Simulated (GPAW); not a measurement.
## Ni K-edge XANES of Ni2H (P-3m1)

What does one-electron theory with a core hole give for the Ni K edge of Ni2H (P-3m1)?

Method: X-ray absorption from dipole matrix elements to empty bands, plane-wave PAW LDA, in GPAW 26.7.0.

**1. The starting structure**

Symmetry: P-3m1, No. 164, trigonal system. The conventional cell has a = 2.643 Å, b = 2.643 Å, c = 4.308 Å, α = 90.00°, β = 90.00°, γ = 120.00°. Ni has 3 H at 1.83 Å nearest. H has 6 Ni at 1.83 Å nearest. Farther neighbours are not listed.

Structure file:

```xyz
3
Lattice="2.6430 0.0000 0.0000 -1.3215 2.2889 0.0000 0.0000 0.0000 4.3080" Properties=species:S:1:pos:R:3 pbc="T T T"
Ni    1.3215    0.7630    3.3042
Ni    0.0000    1.5259    1.0038
H     0.0000    0.0000    0.0000
```

**2. Ground state of the crystal**

The ground state comes first: it tells whether the system has a gap, which decides how the excited electron is treated.

scf.py reads:

```python
import numpy as np
from ase import Atoms
from ase.parallel import parprint, paropen
from gpaw import GPAW, PW, FermiDirac, Mixer, MixerDif, setup_paths
from gpaw.test import gen
setup_paths.insert(0, '.')
gen('Ni', name='nch1s', xcname='LDA', corehole=(1, 0, 0), write_xml=True)
from gpaw.mpi import world
world.barrier()

atoms = Atoms('Ni2H',
    cell=[[2.643, 0, 0],
     [-1.3215, 2.28890514, 0],
     [0, 0, 4.308]],
    scaled_positions=[[0.66666667, 0.33333333, 0.767],
     [0.33333333, 0.66666667, 0.233],
     [0, 0, 0]],
    magmoms=[2.0, 2.0, 0.0],
    pbc=True)
atoms.calc = calc = GPAW(legacy_gpaw=True, mode=PW(430), xc='LDA', setups={0: 'nch1s'},
    kpts={'size': (11, 11, 6), 'gamma': True}, occupations=FermiDirac(0.05),
    charge=0, mixer=MixerDif(0.05, 8, 50), maxiter=150,
    convergence={'density': 0.0001}, txt='scf.txt')
energy = atoms.get_potential_energy() + calc.get_reference_energy()
ef = calc.get_fermi_level()
out = dict(energy=energy, fermi=ef, forces=atoms.get_forces().tolist(), magmoms=atoms.get_magnetic_moments().tolist())
parprint(f'all-electron energy {energy:.4f} eV, Fermi level {ef:.4f} eV')
ev = np.array([[calc.get_eigenvalues(k, s) for k in range(len(calc.get_ibz_k_points()))] for s in range(calc.get_number_of_spins())])
out['homo'], out['lumo'], out['counts'] = ev[ev < ef].max(), ev[ev > ef].min(), sorted(set((ev < ef).sum((0, 2)).tolist()))
out['filled'] = (ev[:, 0] < ef).sum(1).tolist()
import json
with paropen('out.json', 'w') as f:
    json.dump(out, f)
```

The run is started by

```
$ OMP_NUM_THREADS=1 mpirun -n 4 gpaw python scf.py
```

Numbers of over 12 decimals in the logs are rounded to 6 here.

The program printed:

```text
Input parameters:
  convergence: {density: 0.0001}
  kpts: {gamma: True,
         size: (11, 11, 6)}
  maxiter: 150
  mixer: {backend: pulay,
          beta: 0.05,
          method: difference,
          nmaxold: 8,
          weight: 50}
  mode: {ecut: 430.0,
         name: pw}
  occupations: {fixmagmom: False,
                name: fermi-dirac,
                width: 0.05}
  setups: {0: nch1s}

Initialize ...

[... PAW data sets ...]

Reference energy: -82613.320698  # eV

Spin-polarized calculation.
Initial magnetic moment: 4.000000

[... convergence settings ...]
Symmetries present (total): 4
  [... symmetry matrices ...]

726 k-points: 11 x 11 x 6 Monkhorst-Pack grid + [0.000000,0.000000,1/12]
130 k-points in the irreducible part of the Brillouin zone
       k-points in crystal coordinates                weights
   0:     0.00000000    0.00000000    0.00000000          1/726
   1:     0.00000000    0.00000000    0.16666667          2/726
   2:     0.00000000    0.00000000    0.33333333          2/726
   3:     0.00000000    0.00000000    0.50000000          1/726
   4:     0.09090909    0.00000000   -0.33333333          6/726
   5:     0.09090909    0.00000000   -0.16666667          6/726
   6:     0.09090909    0.00000000    0.00000000          6/726
   7:     0.09090909    0.00000000    0.16666667          6/726
   8:     0.09090909    0.00000000    0.33333333          6/726
   9:     0.09090909    0.00000000    0.50000000          6/726
          ...
 129:     0.45454545    0.45454545    0.50000000          6/726

Wave functions: Plane wave expansion
  Cutoff energy: 430.000 eV
  Number of coefficients (min, max): 514, 549
  Pulay-stress correction: 0.000000 eV/Ang^3 (de/decut=0.000000)
  Using FFTW library
  Wavefunction extrapolation:
    Improved wavefunction reuse through dual PAW basis

Occupation numbers: Fermi-Dirac:
  width: 0.0500  # eV

Eigensolver
   Davidson(niter=2)

Densities:
  Coarse grid: 14*14*21 grid
  Fine grid: 28*28*42 grid
  Total Charge: 0.000000

Density mixing:
  Method: difference
  Backend: pulay
  Linear mixing parameter: 0.05
  old densities: 8
  Width of damping distribution: 1.1
  Damping of long wavelength oscillations: 50

[... Hamiltonian set-up ...]
Number of atoms: 3
Number of atomic orbitals: 25
Number of bands in calculation: 25
Number of valence electrons: 33
Bands to converge: occupied

... initialized

Initializing position-dependent things.

Density initialized from atomic densities
Creating initial wave functions:
  25 bands from LCAO basis set

           Ni

        Ni

       H

Atomic positions and initial magnetic moments

Positions:
   0 Ni     1.321500    0.762968    3.304236    ( 0.0000,  0.0000,  2.0000)
   1 Ni    -0.000000    1.525937    1.003764    ( 0.0000,  0.0000,  2.0000)
   2 H      0.000000    0.000000    0.000000    ( 0.0000,  0.0000,  0.0000)

Unit cell:
           periodic     x           y           z      points  spacing
  1. axis:    yes    2.643000    0.000000    0.000000    14     0.1635
  2. axis:    yes   -1.321500    2.288905    0.000000    14     0.1635
  3. axis:    yes    0.000000    0.000000    4.308000    21     0.2051

  Lengths:   2.643000   2.643000   4.308000
  Angles:   90.000000  90.000000 120.000000

Effective grid spacing dv^(1/3) = 0.1850

iter:   1   -19.137958                   +4.0032
iter:   2   -19.750645   -0.56  -1.62    +2.2884
iter:   3   -20.231175   -1.13  -1.66    +0.9618
iter:   4   -20.026451   -2.45  -1.81    +1.0102
iter:   5   -20.007323   -2.72  -1.97    +0.8994
iter:   6   -20.062865   -3.24  -2.33    +0.8217
iter:   7   -20.029918   -2.62  -2.18    +0.7511
iter:   8   -20.029267   -4.78  -2.84    +0.7260
iter:   9   -20.037051c  -4.15  -2.98    +0.5326
iter:  10   -20.044780c  -3.90  -3.45    +0.1657
iter:  11   -20.044305c  -5.01  -3.27    +0.2736
iter:  12   -20.046414c  -5.60  -3.17    +0.2408
iter:  13   -20.047475c  -5.54  -3.39    +0.2011
iter:  14   -20.047964c  -5.69  -3.70    +0.1648
iter:  15   -20.049169c  -5.76  -4.03c   +0.1435
iter:  16   -20.048470c  -6.48  -3.76    +0.1416
iter:  17   -20.049263c  -6.27  -4.25c   +0.1380
iter:  18   -20.048376c  -6.10  -3.69    +0.1360
iter:  19   -20.048377c  -8.02c -4.95c   +0.1361

Converged after 19 iterations.

Dipole moment: (0.000003, -0.000001, 0.000005) |e|*Ang

Total magnetic moment: (0.000000, 0.000000, 0.136140)
Local magnetic moments:
   0 Ni ( 0.000000,  0.000000,  0.072398)
   1 Ni ( 0.000000,  0.000000,  0.072278)
   2 H  ( 0.000000,  0.000000, -0.000519)

Energy contributions relative to reference atoms: (reference = -82613.320698)

Kinetic:        +10.417552
Potential:       -7.305384
External:        +0.000000
XC:             -23.298384
Entropy (-ST):   -0.032855
Local:           +0.154266
SIC:             +0.000000
--------------------------
Free energy:    -20.064805
Extrapolated:   -20.048377

Spin contamination: 0.009331 electrons
Showing only first 2 kpts
                      Up                     Down
 Kpt  Band  Eigenvalues  Occupancy  Eigenvalues  Occupancy
  0    14      5.57678    1.00000      5.64201    1.00000
  0    15      5.64873    1.00000      5.71360    1.00000
  0    16      6.38181    0.99868      6.45844    0.99389
  0    17      6.45080    0.99476      6.52705    0.97635

  1    14      5.66855    1.00000      5.73506    1.00000
  1    15      5.73882    1.00000      5.80496    1.00000
  1    16      6.37449    0.99886      6.45123    0.99471
  1    17      6.44135    0.99565      6.51777    0.98027

Fermi level: 6.71307

No gap
No difference between direct/indirect transitions

Forces in eV/Ang:
  0 Ni    0.00000   -0.24377   -1.04647
  1 Ni   -0.00000    0.24377    1.04645
  2 H     0.00000    0.00000    0.00003
Scalar-relativistic atomic LDA calculation for Ni (Nickel, Z=28)
Core hole in 1s state (1s occupation: 2.0)
600 radial gridpoints.
|------------------------------------------------|
|------------------------------------------------|
[... the atom generator's iteration count ...]

Energy contributions:
-------------------------
Kinetic:    +1537.751258
XC:           -60.699976
Potential:  -2994.820198
-------------------------
Total:      -1517.768916

state      eigenvalue         ekin         rmax
-----------------------------------------------
1s^2.0 :  -301.035028   388.934024        0.035
2s^2.0 :   -35.997604    72.392377        0.205
2p^6.0 :   -31.023259    70.728959        0.165
3s^2.0 :    -4.059448    15.962886        0.640
3p^6.0 :    -2.618967    14.035345        0.646
3d^8.0 :    -0.335915     8.991402        0.627
4s^2.0 :    -0.215280     1.327822        2.220
4p^0.0 :    -0.049170     0.563687        3.144
-----------------------------------------------
(units: Bohr and Hartree)

Generating PAW setup
Kinetic energy of the core from tauc = 1391.507298
Cutoffs:
rc(s)=2.200
rc(p)=2.280
rc(d)=2.150
rc(vbar)=2.220
rc(comp)=2.180
rc(nct)=2.280

Kinetic energy of the core states: 1378.952329
Charge: 0.0
Core electrons: 12.0
Valence electrons: 16.0
Pseudo-core charge: 0.043714
Shape function alpha=2.104
Pseudo-electron charge 4.284307
state    eigenvalue         norm
--------------------------------
4s(2) :    -0.215280     1.060160
*s    :     0.784720
3p(6) :    -2.618967     0.052480
4p(0) :    -0.049170     1.003908
3d(8) :    -0.335915     0.225674
*d    :     0.664085
--------------------------------

Diagonalizing with gridspacing h=0.050

state   all-electron     PAW
-------------------------------
4s:      -0.215280    -0.215531
3p:      -2.618967    -2.619713
3d:      -0.335915    -0.336667
*f:                    0.071842
-------------------------------
all-electron energy -82633.3691 eV, Fermi level 6.7131 eV
```

Run time: 24 s. Hardware: 4 MPI ranks of Arm Neoverse V2, shared host; peak memory 0.22 GiB; 94 s of CPU time.

The mesh shows no gap, so the system is treated as a metal and the core electron is put at the Fermi level (neutral cell).

**3. Spectrum without a core hole, Ni atom 1**

Without a hole the spectrum is the empty density of states of the right symmetry on the absorber, weighted by matrix elements. It needs only the small cell and serves as the baseline. The data set with a hole of occupation 0 only carries the core orbital.

The absorber has 3 H at 1.83 Å, 3 Ni at 2.52 Å, 6 Ni at 2.64 Å and 3 Ni at 2.76 Å (15-fold, site symmetry 3m).

xas.py reads:

```python
import numpy as np
from ase import Atoms
from ase.parallel import parprint, paropen
from gpaw import GPAW, PW, FermiDirac, Mixer, MixerDif, setup_paths
from gpaw.test import gen
setup_paths.insert(0, '.')
gen('Ni', name='nch1s', xcname='LDA', corehole=(1, 0, 0), write_xml=True)
from gpaw.mpi import world
world.barrier()

atoms = Atoms('Ni2H',
    cell=[[2.643, 0, 0],
     [-1.3215, 2.28890514, 0],
     [0, 0, 4.308]],
    scaled_positions=[[0.66666667, 0.33333333, 0.767],
     [0.33333333, 0.66666667, 0.233],
     [0, 0, 0]],
    magmoms=[2.0, 2.0, 0.0],
    pbc=True)
atoms.calc = calc = GPAW(legacy_gpaw=True, mode=PW(430), xc='LDA', setups={0: 'nch1s'},
    kpts={'size': (15, 15, 8), 'gamma': True}, occupations=FermiDirac(0.1),
    charge=0, mixer=MixerDif(0.05, 8, 50), maxiter=150,
    convergence={'density': 0.0001}, txt='scf.txt')
energy = atoms.get_potential_energy() + calc.get_reference_energy()
ef = calc.get_fermi_level()
out = dict(energy=energy, fermi=ef, forces=atoms.get_forces().tolist(), magmoms=atoms.get_magnetic_moments().tolist())
parprint(f'all-electron energy {energy:.4f} eV, Fermi level {ef:.4f} eV')
ev = np.array([[calc.get_eigenvalues(k, s) for k in range(len(calc.get_ibz_k_points()))] for s in range(calc.get_number_of_spins())])
out['homo'], out['lumo'], out['counts'] = ev[ev < ef].max(), ev[ev > ef].min(), sorted(set((ev < ef).sum((0, 2)).tolist()))
out['filled'] = (ev[:, 0] < ef).sum(1).tolist()

from ase.units import Ha
from gpaw.xas import dipole_matrix_elements
nb = int(calc.get_number_of_electrons() / 2) + 29
top = nb
nscf = calc.fixed_density(kpts={'size': (7, 7, 4), 'gamma': True},
    convergence={'eigenstates': 1.0}, txt='nscf.txt')
nscf.diagonalize_full_hamiltonian(nbands=nb)
cell = atoms.cell.array
ops = [cell.T @ U.T @ np.linalg.inv(cell.T) for U in nscf.wfs.kd.symmetry.op_scc]
E = np.arange(-25, 34, 0.1)
fwhm = np.interp(E, [4, 25], [1.44, 3.5])
Y, X, zero, highest = 0, 0, 1e9, 1e9
for spin in range(nscf.get_number_of_spins()):
    wfs = nscf.wfs
    A = dipole_matrix_elements(wfs.setups[0])
    eps = np.zeros((wfs.kd.nibzkpts, nb))
    d = np.zeros((3, A.shape[1], wfs.kd.nibzkpts, nb), complex)
    for kpt in wfs.kpt_u:
        if kpt.s == spin and 0 in kpt.P_ani:
            eps[kpt.k] = kpt.eps_n * Ha
            d[:, :, kpt.k] = (kpt.weight * wfs.nspins / 2) ** 0.5 * np.inner(A, kpt.P_ani[0])
    world.sum(eps)
    world.sum(d)
    T = np.einsum('amkn,bmkn->abkn', d, d.conj()).real
    T = sum(np.einsum('ai,ijkn,bj->abkn', R, T, R) for R in ops) / len(ops)
    empty = eps > ef
    zero, highest = min(zero, eps[empty].min()), min(highest, eps[:, top - 1].min())
    lines = [(eps, T, empty)] if spin == 0 else lines + [(eps, T, empty)]
for eps, T, empty in lines:
    f = np.einsum('aakn->akn', T).reshape(3, -1)
    x = eps.ravel() - zero
    w = np.interp(x, E, fwhm) / 2.35482
    g = np.exp(-0.5 * ((E[:, None] - x) / w) ** 2) / (w * (2 * np.pi) ** 0.5)
    Y = Y + (f * empty.ravel()) @ g.T
    X = X + (f * ~empty.ravel()) @ g.T
out.update(E=E.round(2).tolist(), xas=Y.tolist(), xes=X.tolist(), zero=zero, valid=highest - zero, nk=len(eps), nb=nb)
for i in range(0, len(E), 10):
    parprint(f'{E[i]:7.2f}', *(f'{v:10.3e}' for v in Y[:, i]))
import json
with paropen('out.json', 'w') as f:
    json.dump(out, f)
```

The run is started by

```
$ OMP_NUM_THREADS=1 mpirun -n 4 gpaw python xas.py
```

The program printed:

```text
Input parameters:
  convergence: {density: 0.0001}
  kpts: {gamma: True,
         size: (15, 15, 8)}
  maxiter: 150
  mixer: {backend: pulay,
          beta: 0.05,
          method: difference,
          nmaxold: 8,
          weight: 50}
  mode: {ecut: 430.0,
         name: pw}
  occupations: {fixmagmom: False,
                name: fermi-dirac,
                width: 0.1}
  setups: {0: nch1s}

Initialize ...

[...]
4s:      -0.215280    -0.215531
3p:      -2.618967    -2.619713
3d:      -0.335915    -0.336667
*f:                    0.071842
-------------------------------
all-electron energy -82633.3694 eV, Fermi level 6.7617 eV
 -25.00 1.361e-254 1.096e-254 3.420e-254
 -24.00 8.057e-245 6.578e-245 1.993e-244
 -23.00 3.057e-235 2.526e-235 7.421e-235
 -22.00 7.453e-226 6.220e-226 1.767e-225
[...]
32.00  2.999e-07  2.655e-07  3.437e-07
  33.00  2.977e-07  2.660e-07  3.549e-07
[key lines of the parts left out:]
Converged after 15 iterations.
Dipole moment: (0.000001, -0.000000, 0.000001) |e|*Ang
Free energy:    -20.113115
Fermi level: 6.76174
```

It took 50 s on 4 MPI ranks; peak memory 0.3 GiB.

The Ni K spectrum, Ni atom 1, no core hole (energy from the lowest empty level; intensity scaled to a mean of 1 over the first 20 eV; polarised curves are means over the symmetry-equivalent atoms):

```csv
E (eV),isotropic,ε ⊥ c,ε ∥ c
-2.0,0.00,0.00,0.00
-1.0,0.02,0.02,0.02
0.0,0.18,0.18,0.19
1.0,0.39,0.38,0.42
2.0,0.53,0.54,0.52
3.0,0.39,0.38,0.41
4.0,0.39,0.44,0.30
5.0,0.57,0.60,0.49
6.0,0.60,0.55,0.71
7.0,0.62,0.57,0.73
8.0,0.85,0.83,0.90
9.0,1.16,1.14,1.22
10.0,0.95,0.92,1.00
11.0,0.91,0.97,0.80
12.0,1.31,1.40,1.14
13.0,1.50,1.56,1.38
14.0,1.45,1.50,1.35
15.0,1.39,1.39,1.40
16.0,1.47,1.39,1.63
17.0,1.55,1.47,1.70
18.0,1.52,1.47,1.61
19.0,1.52,1.48,1.62
20.0,1.55,1.53,1.59
21.0,1.45,1.51,1.35
22.0,1.25,1.36,1.04
23.0,1.08,1.17,0.88
24.0,0.97,1.03,0.87
25.0,0.92,0.94,0.88
26.0,0.90,0.91,0.88
27.0,0.91,0.89,0.94
28.0,0.91,0.87,1.00
29.0,0.90,0.86,1.00
30.0,0.89,0.86,0.95
31.0,0.88,0.85,0.95
32.0,0.88,0.82,1.00
```

Main maxima below 30 eV (height): 2.2 eV (0.54), 9.1 eV (1.17), 13.1 eV (1.50), 17.1 eV (1.55) and 19.9 eV (1.55). A K edge sees empty p states, which here mix into the lowest empty bands, so that weight starts at the zero.

The same matrix elements for filled bands give the Ni K emission of Ni atom 1 (ground-state approximation; energy from the lowest empty level, largest value 1):

```
E (eV)  emission
-24.00      0.00
-23.25      0.00
-22.50      0.00
-21.75      0.00
-21.00      0.00
-20.25      0.00
-19.50      0.00
-18.75      0.00
-18.00      0.00
-17.25      0.00
-16.50      0.00
-15.75      0.00
-15.00      0.00
-14.25      0.00
-13.50      0.00
-12.75      0.00
-12.00      0.00
-11.25      0.02
-10.50      0.07
 -9.75      0.17
 -9.00      0.27
 -8.25      0.38
 -7.50      0.54
 -6.75      0.38
 -6.00      0.12
 -5.25      0.10
 -4.50      0.24
 -3.75      0.50
 -3.00      0.80
 -2.25      0.99
 -1.50      0.85
 -0.75      0.41
  0.00      0.12
  0.75      0.02
  1.50      0.00
  2.25      0.00
  3.00      0.00
```

Emission maxima: -7.4 eV (0.54) and -2.2 eV (1.00).

**4. Supercell without a hole, the energy reference**

The photon energy needs a difference of total energies, so the cell and mesh of the coming hole run are first run without a hole.

scf.py: that of step 2 with these lines changed.

```diff
@@ -10,13 +10,34 @@
 
-atoms = Atoms('Ni2H',
-    cell=[[2.643, 0, 0],
-     [-1.3215, 2.28890514, 0],
-     [0, 0, 4.308]],
-    scaled_positions=[[0.66666667, 0.33333333, 0.767],
-     [0.33333333, 0.66666667, 0.233],
-     [0, 0, 0]],
-    magmoms=[2.0, 2.0, 0.0],
+atoms = Atoms('Ni16H8',
+    cell=[[-3.9645, 2.28890514, 4.308],
+     [3.9645, -2.28890514, 4.308],
+     [2.643, 4.57781028, -4.308]],
+    scaled_positions=[[0.42516667, 0.59183333, 0.25],
+     [0.92516667, 0.09183333, 0.25],
+     [0.30016667, 0.96683333, 0.5],
+     [0.80016667, 0.46683333, 0.5],
+     [0.67516667, 0.84183333, 0.75],
+     [0.17516667, 0.34183333, 0.75],
+     [0.05016667, 0.71683333, 0],
+     [0.55016667, 0.21683333, 0],
+     [0.32483333, 0.15816667, 0.25],
+     [0.82483333, 0.65816667, 0.25],
+     [0.19983333, 0.53316667, 0.5],
+     [0.69983333, 0.03316667, 0.5],
+     [0.57483333, 0.40816667, 0.75],
+     [0.07483333, 0.90816667, 0.75],
+     [0.94983333, 0.28316667, 0],
+     [0.44983333, 0.78316667, 0],
+     [0, 0, 0],
+     [0.5, 0.5, 0],
+     [0.875, 0.375, 0.25],
+     [0.375, 0.875, 0.25],
+     [0.25, 0.25, 0.5],
+     [0.75, 0.75, 0.5],
+     [0.625, 0.125, 0.75],
+     [0.125, 0.625, 0.75]],
+    magmoms=[2.0, 2.0, 2.0, 2.0, 2.0, 2.0, 2.0, 2.0, 2.0, 2.0, 2.0, 2.0, 2.0, 2.0, 2.0, 2.0, 0.0, 0.0, 0.0, 0.0, 0.0, 0.0, 0.0, 0.0],
     pbc=True)
 atoms.calc = calc = GPAW(legacy_gpaw=True, mode=PW(430), xc='LDA', setups={0: 'nch1s'},
-    kpts={'size': (11, 11, 6), 'gamma': True}, occupations=FermiDirac(0.05),
+    kpts={'size': (3, 3, 3), 'gamma': True}, occupations=FermiDirac(0.1),
     charge=0, mixer=MixerDif(0.05, 8, 50), maxiter=150,
```

The run is started by

```
$ OMP_NUM_THREADS=1 mpirun -n 4 gpaw python scf.py
```

The program printed:

```text
Input parameters:
  convergence: {density: 0.0001}
  kpts: {gamma: True,
         size: (3, 3, 3)}
  maxiter: 150
  mixer: {backend: pulay,
          beta: 0.05,
          method: difference,
          nmaxold: 8,
          weight: 50}
  mode: {ecut: 430.0,
         name: pw}
  occupations: {fixmagmom: False,
                name: fermi-dirac,
                width: 0.1}
  setups: {0: nch1s}

Initialize ...

[...]
*s    :     0.784720
3p(6) :    -2.618967     0.052480
4p(0) :    -0.049170     1.003908
3d(8) :    -0.335915     0.225674
*d    :     0.664085
--------------------------------

Diagonalizing with gridspacing h=0.050

state   all-electron     PAW
-------------------------------
4s:      -0.215280    -0.215531
3p:      -2.618967    -2.619713
3d:      -0.335915    -0.336667
*f:                    0.071842
-------------------------------
all-electron energy -661066.6051 eV, Fermi level 6.7739 eV
[key lines of the parts left out:]
Converged after 22 iterations.
Dipole moment: (0.000002, -0.000001, 0.000003) |e|*Ang
Free energy:   -160.571464
Fermi level: 6.77386
```

The job ended after 5.7 min (4 MPI ranks; peak memory 0.74 GiB).

Reference energy: -661066.605 eV with the cores included.

[end of part 1 of 3]

[Banner, clock and machine lines of the logs are left out without a mark of their own.]

[Logs are printed without paths, hosts, clocks, repeated set-up lines and the standing remarks that a program may print on its own settings, such as how far it seeks lower states.]

[Hosts, paths, dates, database ids (printed as entryN), source tags and the programs' standing remarks are cut or masked in the printed files.]

[Lists of maxima count a maximum above −3 eV only where it reaches 4 % of the highest in the window and stands out from its surroundings by 2 % of it (1.5 % where it reaches 55 %); shoulders and weaker maxima are passed over, and of the rest the first, up to two pre-edge ones and the few strongest are named.]
